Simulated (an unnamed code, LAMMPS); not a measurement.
# A frame of aqueous Ca2+ and HSO4-, 2.3 mol of salt per kg of water from 360 K (85 atoms): where an added charge goes, part 2 of 4

Does an extra electron or hole in a frame of aqueous Ca2+ and HSO4-, 2.3 mol of salt per kg of water from 360 K (85 atoms) stay spread out, or do the atoms trap it?

unnamed code; Kohn-Sham DFT, r2SCAN+D3(BJ), PAW (set soft_2), plane waves.

The cell: 32 O, 2 S, 50 H and 1 Ca. The network of contacts between molecules at the start is that of the classical potential that made the cell. Only the Γ point is sampled, in a cell whose shortest periodic width is 9 Å. The liquid is relaxed first.

So far. Step 2 (Single point at the start): The r.m.s. force at the start is 0.89 eV/Å. Step 3 (Relaxation): The relaxation converged after 28 steps, 6.51 eV below its start, with a largest force component of 0.058 eV/Å.

## 4. Single point at the relaxed geometry

One more single point at the end of the walk gives the fuller output and checks the residual forces.

File input.yaml:

```yaml
crystal:
  lattice:
    - [9.34568, 0.0, 0.0]
    - [0.0, 9.34568, 0.0]
    - [0.0, 0.0, 9.34568]
  atoms:
    - { symbol: O, position: [0.83808, 0.38114, 0.49365] }
    - { symbol: S, position: [0.97338, 0.37083, 0.59358] }
    - { symbol: O, position: [0.05093, 0.50467, 0.57813] }
    - { symbol: O, position: [0.05014, 0.24451, 0.54542] }
    - { symbol: O, position: [0.91264, 0.35029, 0.73779] }
    - { symbol: H, position: [0.83072, 0.47828, 0.44209] }
    [... 73 atom lines left out ...]
    - { symbol: H, position: [0.75882, 0.39727, 0.06641] }
    - { symbol: H, position: [0.74086, 0.29356, 0.19752] }
    - { symbol: O, position: [0.22421, 0.67093, 0.82436] }
    - { symbol: H, position: [0.31262, 0.68646, 0.87759] }
    - { symbol: H, position: [0.25984, 0.66278, 0.72568] }
    - { symbol: Ca, position: [0.05888, 0.88028, 0.89423] }
kpoints:
  mp_grid: { grid: [1, 1, 1] }
hamiltonian:
  xc: r2scan
  dispersion: d3bj
scf:
  occupations: { method: fermi_dirac, width: 0.025 }
output:
  forces: true
  stress: true
  populations: true
  dos:
    method: { smearing: { sigma: 0.08 } }
    de: 0.1
    projected: { site_lists: { Ca: [Ca], H: [H], O: [O], S: [S] } }
  eigenvalues: true
  write_density: true
  write_potential: true
  volumetric_format: npy
  elf: true
```

Run with:

```sh
dft run input.yaml --threads 4 --pin off --max-ram 8192MiB --backend cpu --events-out ev --progress --plain --runs-dir out
```

Numbers of over 12 decimals in the logs are rounded to 6 here.

The log of the run:

```text
[...]
Crystal: 85 atoms, lattice volume = 816.268 Å³
Basis set: ecut = 500 eV, 20719 PW (Γ), exchange–correlation on 288×288×288 points (64 copies of the dense FFT grid, shifted against one another)
Bands: 217, of which v1, the nominal top of the filled ones, is band 132 counted from 1 (131 counted from 0)
Symmetry: 1 space group operations
[...]
k-points: 1
[...]
SCF iter   1: F=—  HF=-22640.906462 eV  |F-HF|=—  |Δ(HF+E_count)|=         —  Δρ=6.40e-3  dr2=3.86e-1  dr2_τ=4.74e0  ethr=1.77e-3  ⟨swp⟩=7.0  Hψ=1064  notcnv=0  defer=71
[...]
SCF iter   9: F=-22639.714490 eV  HF=-22639.714490 eV  |F-HF|=1.25e-7  |Δ(HF+E_count)|=   2.36e-7  Δρ=2.25e-6  dr2=4.47e-8  dr2_τ=3.98e-9  ethr=3.79e-11  ⟨swp⟩=20.0  Hψ=2273  notcnv=0
SCF 1 converged in 9 iterations: F = -22639.714490 eV  dr2 = 4.47e-8
[...]
WARN: The input density's exchange-correlation potential varies sharply where the density is thin. Do not read a vacuum level from v_tot or v_xc, or from such a field of the output density. On a cell that repeats whose density bears no net charge and no dipole along the vacuum's axis use v_es (v_loc + v_h of the components); [...]
SCF converged after 9 iterations
Free energy (F): -22639.714490 eV
[...]
Internal energy: -22639.714490 eV  (E = F + TS)
E sigma→0 (E₀):  -22639.714490 eV
Fermi energy:    0.924873 eV
[...]
--- Forces (eV/Å), atoms counted from 1 ---
  atom   1  O     -0.02631131     0.00448191    -0.02786902
  atom   2  S      0.01633416    -0.01450498     0.03578597
  atom   3  O      0.01852988     0.01796722    -0.00175361
  atom   4  O      0.00006486    -0.01159235    -0.01475468
  atom   5  O     -0.00399849     0.00772350     0.01286346
  atom   6  H     -0.00664266    -0.00008473    -0.00570141
  atom   7  O      0.00705564     0.01893300    -0.02076061
  atom   8  S      0.00296734    -0.03497276     0.03678516
  atom   9  O      0.00343691    -0.00096086    -0.00667356
  atom  10  O     -0.01507223     0.02545887     0.00023022
  atom  11  O     -0.00014325    -0.00082672    -0.00454616
  atom  12  H      0.00240791    -0.01376159     0.00199981
  atom  13  O     -0.00240926    -0.01442899    -0.00344640
  atom  14  H     -0.00388614     0.00077491     0.01349283
[...]
atom  84  H     -0.00905804     0.00763368     0.01050285
  atom  85  Ca     0.02684398     0.01132297     0.00024090
  max |Σ_I F_I| component: 1.07e-4 eV/Å
--- Stress (GPa, compression-positive) ---
       -0.582859       0.102120      -0.157560
        0.102117      -0.747246       0.308974
       -0.157558       0.308981      -0.454181
  P = ⅓ Tr σ = -0.5948 GPa (-5.948 kbar)
--- Band table (eV) ---
[...]
--- Löwdin populations: 85 sites ---
  site symbol       q [e]
     0      O      6.7180
     1      S      3.4670
     2      O      6.7759
[...]
84     Ca      8.2537
  spilling = 0.013034 (of n_electrons = 264.000000)
```

The job ended after 15 s (4 threads of Intel Xeon Platinum 8488C (Sapphire Rapids), shared host; peak memory 2.2 GiB).

The program notes that the exchange-correlation potential is rough where the density is thin.

Numbers from this run:

- free energy: -22639.7145 eV
- free energy per atom: -266.3496 eV/atom
- SCF cycles: 9
- pressure: -0.5948 GPa
- r.m.s. force component: 0.0115 eV/Å
- longest force: 0.06031 eV/Å
- Fermi energy: 0.9249 eV
- gap (highest filled to lowest empty level): 5.648 eV
- spilling of the projection: 0.01303

Löwdin charges by element and coordination (they lack the spilled electrons, 0.040 e an atom on average):

| element | coordination | atoms | mean charge (e) | spread | least | most |
| --- | --- | --- | --- | --- | --- | --- |
| Ca | all | 1 | 1.75 | 0 | 1.75 | 1.75 |
| H | all | 50 | 0.402 | 0.0062 | 0.390 | 0.415 |
| O | all | 32 | -0.733 | 0.0403 | -0.828 | -0.681 |
| O | 1 | 5 | -0.787 | 0.0085 | -0.799 | -0.776 |
| O | 2 | 20 | -0.709 | 0.03 | -0.828 | -0.681 |
| O | 3 | 7 | -0.763 | 0.0123 | -0.782 | -0.738 |
| S | all | 2 | 2.54 | 0.0057 | 2.53 | 2.54 |

Density of states as counts of states in windows of 1 eV (from the Fermi level), total and the larger projections:

| from (eV) | to (eV) | total | O p | H s | O s |
| --- | --- | --- | --- | --- | --- |
| -14 | -13 | 0.0 | 0.0 | 0.0 | 0.0 |
| -13 | -12 | 4.0 | 2.0 | 0.5 | 0.8 |
| -12 | -11 | 0.0 | 0.0 | 0.0 | 0.0 |
| -11 | -10 | 5.4 | 3.4 | 1.0 | 0.5 |
| -10 | -9 | 35.4 | 24.5 | 9.1 | 0.6 |
| -9 | -8 | 19.3 | 13.3 | 3.6 | 1.2 |
| -8 | -7 | 5.4 | 4.1 | 0.4 | 0.6 |
| -7 | -6 | 22.0 | 17.7 | 1.7 | 2.1 |
| -6 | -5 | 27.9 | 24.3 | 1.0 | 1.8 |
| -5 | -4 | 17.6 | 16.4 | 0.2 | 0.5 |
| -4 | -3 | 49.4 | 48.5 | 0.2 | 0.1 |
| -3 | -2 | 5.7 | 5.7 | 0.0 | 0.0 |
| -2 | 2 | 0.0 | 0.0 | 0.0 | 0.0 |
| 2 | 3 | 2.0 | 0.1 | 1.2 | 0.5 |
| 3 | 4 | 0.0 | 0.0 | 0.0 | 0.0 |
| 4 | 5 | 4.8 | 0.4 | 2.4 | 0.6 |

The curve was stored every 0.100 eV, coarse against its broadening of 0.08 eV, so these counts are rough.

Between -26 and -14 eV lie 66 more states.

The levels nearest the highest filled one (over half full), pooled over k-points and spins:

| level less the highest filled one (eV) | occupation |
| --- | --- |
| -0.275 | 2 |
| -0.264 | 2 |
| -0.231 | 2 |
| -0.103 | 2 |
| -0.0778 | 2 |
| 0 | 2 |
| 5.65 | 0 |
| 7.60 | 0 |
| 7.63 | 0 |
| 7.87 | 0 |
| 7.95 | 0 |
| 8.05 | 0 |

Electrostatic potential energy in the bc plane at fractional x = 0.059, with atoms of O and H and Ca within 0.2 Å of it. With pseudopotentials it is smooth inside the atoms' cores, unlike the true potential.

Ten even steps from '0' (-42 eV) to '9' (6 eV), each cell a mean:
```
99854899999999999999863257
89500389999999999998720015
89500389999999999998610005
89865799999999999999730026
99999999999999999999875568
99999999999999999999998889
99999999999999999999999987
67899999888899999999999843
54689988766743699999999842
87899523545400189999999977
99998100466510289999999999
99999312688865799999999999
99999878999999999999999999
99999999999999999999999999
99999778999999889999999999
99998558999999999999999999
99997326999999999999999999
99995003999999999999999999
76896114999999999999999855
20499768999999986799999400
34799999999999981289999400
89999999999999985479999855
99999999999999997568999999
99999999999999998889988789
```
Columns run along b (9.3 Å; values clipped at the 3rd and 97th percentile), rows up along c (9.3 Å). Atoms in or near the plane, at fractional coordinates: O at (0.50, 0.58), O at (0.24, 0.55), O at (0.15, 0.91), H at (0.64, 0.13), O at (0.22, 0.25), O at (0.95, 0.15), H at (0.05, 0.17), Ca at (0.88, 0.89).

ELF in the bc plane at fractional x = 0.059, with atoms of O and H and Ca within 0.2 Å of it. It is the smooth field of the valence electrons, not physical close to the nuclei.

Ten even steps from '0' (0.00) to '9' (0.94), each cell a mean:
```
05899852000000245563058872
06975762000000011100388886
06975752000000000000488896
05887641000000000000289984
01465310000000000000035530
10011000010000000000000123
53100000111012100000002688
77610221222357620000005898
89713776545778872000015888
77416887755765884000004787
32028856754776884100002455
10037877742588862000000121
00025788521255410000000000
00001222100000110000000000
00002542000002563100000000
00025996300014664100000000
00147887520014665310000111
31168668730025675300002454
77249878730013432100014787
99627876520000014530016866
89512432100000159973016876
64100000000000159986204898
30012100000000146888401366
01588741000001356888201100
```
Columns run along b (9.3 Å), rows up along c (9.3 Å). Atoms in or near the plane, at fractional coordinates: O at (0.50, 0.58), O at (0.24, 0.55), O at (0.15, 0.91), H at (0.64, 0.13), O at (0.22, 0.25), O at (0.95, 0.15), H at (0.05, 0.17), Ca at (0.88, 0.89).

Between filled and empty levels lie 5.65 eV (at Γ alone); a semilocal functional tends to put such gaps too low. In a disordered cell it changes from sample to sample and from frame to frame. Mean Löwdin charges: Ca +1.75, H +0.40, O -0.73, S +2.54 e (they miss 1.3 % of the electrons, so they add up to more than the cell's charge). The largest share in the top eV of filled states is O p (99 % of the projected weight), and in the lowest eV of empty states H s (64 % of the projected weight).

## 5. An extra electron, atoms held

The electron count changes by one with the atoms held: a vertical process, on a uniform background, with spin and a narrow Fermi–Dirac smearing. Its energy against the neutral cell hangs on the program's zero of potential.

File input.yaml:

```yaml
crystal:
  lattice:
    - [9.34568, 0.0, 0.0]
    - [0.0, 9.34568, 0.0]
    - [0.0, 0.0, 9.34568]
  atoms:
    [... the 85 atom lines of step 4 ...]
total_charge: -1
kpoints:
  mp_grid: { grid: [1, 1, 1] }
hamiltonian:
  xc: r2scan
  dispersion: d3bj
scf:
  occupations: { method: fermi_dirac, width: 0.01 }
  lower_state_search: "off"
output:
  forces: true
  stress: true
  populations: true
  dos:
    method: { smearing: { sigma: 0.08 } }
    de: 0.1
    projected: { site_lists: { Ca: [Ca], H: [H], O: [O], S: [S] } }
  eigenvalues: true
  write_density: true
  write_potential: true
  volumetric_format: npy
magnetization:
  spin_polarized: true
  initial_magnetization: 1
```

The log of the run:

```text
[...]
Crystal: 85 atoms, lattice volume = 816.268 Å³
Basis set: ecut = 500 eV, 20719 PW (Γ), exchange–correlation on 288×288×288 points (64 copies of the dense FFT grid, shifted against one another)
Bands: 218, of which v1, the nominal top of the filled ones, is band 133 counted from 1 (132 counted from 0)
Symmetry: 1 space group operations
[...]
k-points: 1
[... 12 lines on functional and potentials left out ...]
Starting moments: Σ|m| = 1 μB on 85 of 85 sites
[...]
SCF iter   1: F=-22578.407616 eV  HF=-22667.846377 eV  |F-HF|=8.94e1  |Δ(HF+E_count)|=         —  Δρ=5.85e-2 (↑5.85e-2 ↓5.51e-2)  dr2=1.20e2  dr2_τ=2.99e0  dr2_m=4.93e-1  M=1.000 μB ∫|m|=1.051 μB  β_m=1.00  ethr=3.10e-3  ⟨swp⟩=11.0  Hψ=2788  notcnv=0  defer=57
[...]
spin=Collinear: Resta preconditioning applied to the charge; magnetization (m = ρ↑ − ρ↓) channel mixes plain (no charge-response kernel on spin).
SCF iter   2: F=-22617.489064 eV  HF=-22639.414006 eV  |F-HF|=2.19e1  |Δ(HF+E_count)|=         —  Δρ=3.04e-2 (↑3.04e-2 ↓2.99e-2)  dr2=3.67e1  dr2_τ=3.67e-1  dr2_m=2.29e-2  M=1.000 μB ∫|m|=1.037 μB  β_m=0.30  ethr=3.10e-3  ⟨swp⟩=4.0  Hψ=799  notcnv=0  defer=160
[...]
SCF iter   8: F=-22636.070620 eV  HF=-22636.053195 eV  |F-HF|=1.74e-2  |Δ(HF+E_count)|=   2.16e-2  Δρ=1.22e-3 (↑1.22e-3 ↓1.20e-3)  dr2=4.28e-4  dr2_τ=1.22e-4  dr2_m=1.09e-2  M=0.966 μB ∫|m|=0.997 μB  β_m=0.94  ethr=2.46e-6  ⟨swp⟩=3.5  Hψ=577  notcnv=0  defer=157
[...]
spin-set hold released at iteration 8 (site moments contracting): the magnetisation degrees of freedom join the quasi-Newton model from the next iteration; the mixer history was flushed
SCF iter   9: F=-22636.072892 eV  HF=-22636.071280 eV  |F-HF|=1.61e-3  |Δ(HF+E_count)|=   1.81e-2  Δρ=2.00e-4 (↑2.00e-4 ↓1.87e-4)  dr2=2.84e-4  dr2_τ=9.69e-6  dr2_m=2.15e-4  M=0.992 μB ∫|m|=1.034 μB  β_m=1.20  ethr=1.61e-7  ⟨swp⟩=4.5  Hψ=848  notcnv=0  defer=157  κ⁻¹=1.0e0(r=1)
SCF iter  10: F=-22636.073012 eV  HF=-22636.072429 eV  |F-HF|=5.83e-4  |Δ(HF+E_count)|=   1.15e-3  Δρ=7.12e-5 (↑7.12e-5 ↓6.82e-5)  dr2=1.72e-4  dr2_τ=2.33e-6  dr2_m=3.30e-6  M=0.996 μB ∫|m|=1.046 μB  β_m=1.20  ethr=1.07e-7  ⟨swp⟩=3.0  Hψ=658  notcnv=0  defer=157  κ⁻¹=1.4e-2(r=2)
[...]
SCF iter  16: F=-22636.074073 eV  HF=-22636.074073 eV  |F-HF|=1.18e-7  |Δ(HF+E_count)|=   6.33e-7  Δρ=1.06e-6 (↑1.03e-6 ↓1.06e-6)  dr2=3.54e-8  dr2_τ=5.11e-10  dr2_m=3.19e-10  M=0.996 μB ∫|m|=1.045 μB  β_m=1.20  ethr=3.77e-11  ⟨swp⟩=19.0  Hψ=4105  notcnv=0  κ⁻¹=1.6e-6(r=8)
SCF iter  17: F=-22636.074073 eV  HF=-22636.074073 eV  |F-HF|=2.08e-9  |Δ(HF+E_count)|=   1.31e-7  Δρ=4.40e-7 (↑4.40e-7 ↓4.39e-7)  dr2=7.73e-9  dr2_τ=7.61e-11  dr2_m=1.19e-10  M=0.996 μB ∫|m|=1.045 μB  ethr=1.33e-11  ⟨swp⟩=8.0  Hψ=2660  notcnv=0
SCF 1 converged in 17 iterations: F = -22636.074073 eV  dr2 = 7.73e-9
[...]
this state was not tested for a lower state beside it, because the mixer in use, unlike msr1, does not test its closes by its own steps (another_mixer; see scf.mixing.algorithm and scf.lower_state_search)
SCF converged after 17 iterations
Magnetization: 0.9958 μB (132.9979 up, 132.0021 down)
Absolute magnetization: 1.0454 μB (∫|ρ↑−ρ↓|, with the PAW one-centre terms)
[...]
Per-site moments (μB) at R_I (Å): [(0.00326385, 0.424914), (0.00254911, 0.599288), (0.00370815, 0.599288), (0.00335851, 0.599318), (0.00395543, 0.608418), [...]
Free energy (F): -22636.074073 eV
[...]
Internal energy: -22636.073770 eV  (E = F + TS)
E sigma→0 (E₀):  -22636.073921 eV
Entropy (-TS):   -0.000303 eV (-0.004 meV/atom)
Fermi energy:    3.609474 eV
[...]
Σ components = -22636.074073   (vs F -22636.074073, Δ=0.00e0)
--- Forces (eV/Å), atoms counted from 1 ---
  atom   1  O     -0.02319729    -0.04776393    -0.03130629
  atom   2  S     -0.01229402     0.03856524     0.01872390
  atom   3  O      0.09802863     0.13607625     0.00319112
  atom   4  O      0.07880079    -0.14766837    -0.04853483
[...]
atom  85  Ca     0.01176162    -0.02669468     0.00869563
  max |Σ_I F_I| component: 2.26e-4 eV/Å
--- Stress (GPa, compression-positive) ---
       -0.257256       0.098694      -0.197714
        0.098691      -0.329911       0.311457
       -0.197712       0.311463      -0.101553
  P = ⅓ Tr σ = -0.2296 GPa (-2.296 kbar)
--- Band table (eV) ---
[...]
--- Löwdin populations: 85 sites ---
  site symbol       q [e]    m [muB]
     0      O      6.7197     0.0052
     1      S      3.4780     0.0105
     2      O      6.7803     0.0036
[...]
84     Ca      8.2975     0.0421
  spilling = 0.013386 (of n_electrons = 265.000000)
```

It took 64 s on 4 threads; peak memory 2.8 GiB.

The program notes that the stability of the SCF solution was not settled.

An extra electron, atoms held: the energy stands 3.64 eV above that of the reference, with a moment of 1.00 μB.

The levels nearest the highest filled one (over half full), pooled over k-points and spins:

| level less the highest filled one (eV) | occupation |
| --- | --- |
| -5.60 | 1 |
| -5.53 | 1 |
| -5.52 | 1 |
| 0 | 0.998 |
| 0.123 | 0.002 |
| 1.93 | 0 |
| 1.97 | 0 |
| 2.10 | 0 |

Spin density in the bc plane at fractional x = 0.059, with atoms of O and H and Ca within 0.2 Å of it.

Ten even steps from '_' (-0.78 × 1e-3 e/Å³) to '@' (9.79 × 1e-3 e/Å³), each cell a mean:
```
..______....__....::::::------::..____....__________
________@@++__....::::::::----::........____......__
______..@@==__......::::::::::::........__..::....__
..______..____........::::::::..........____....____
......______..............................________..
................................................____
__................::::........................______
__..............::==--..______................______
__..::....______::++==......____....::........__..::
__..::..____----..--::..%%**____....::::......____..
__......____##@@........%%++____....::::::......____
........____::==......__....__....::::::::::........
..........________............::::::::::::::::......
....::::............::::::::::--::::::::::::........
....::::::::::......::::::::----::::::::::..........
..............__......::::::........................
........__..::..__..........______..................
__....____::##--__..........____..............______
__......____::..__..::::....................____::::
....::..________....::::::::..::::::........__..##%%
__........____....::::::::::::..............____..::
__..............::::::::::::....________....________
__..............::::::::::::::____..____......______
....________....::::::::----::..________........__..
```
Columns run along b (9.3 Å), rows up along c (9.3 Å). Atoms in or near the plane, at fractional coordinates: O at (0.50, 0.58), O at (0.24, 0.55), O at (0.15, 0.91), H at (0.64, 0.13), O at (0.22, 0.25), O at (0.95, 0.15), H at (0.05, 0.17), Ca at (0.88, 0.89).

(Part 2 of 4 ends here.)

[Logs are printed without paths, hosts, clocks, repeated set-up lines and the standing remarks that a program may print on its own settings, such as how far it seeks lower states.]

[Hosts, paths, dates, database ids (printed as entryN), source tags and the programs' standing remarks are cut or masked in the printed files.]
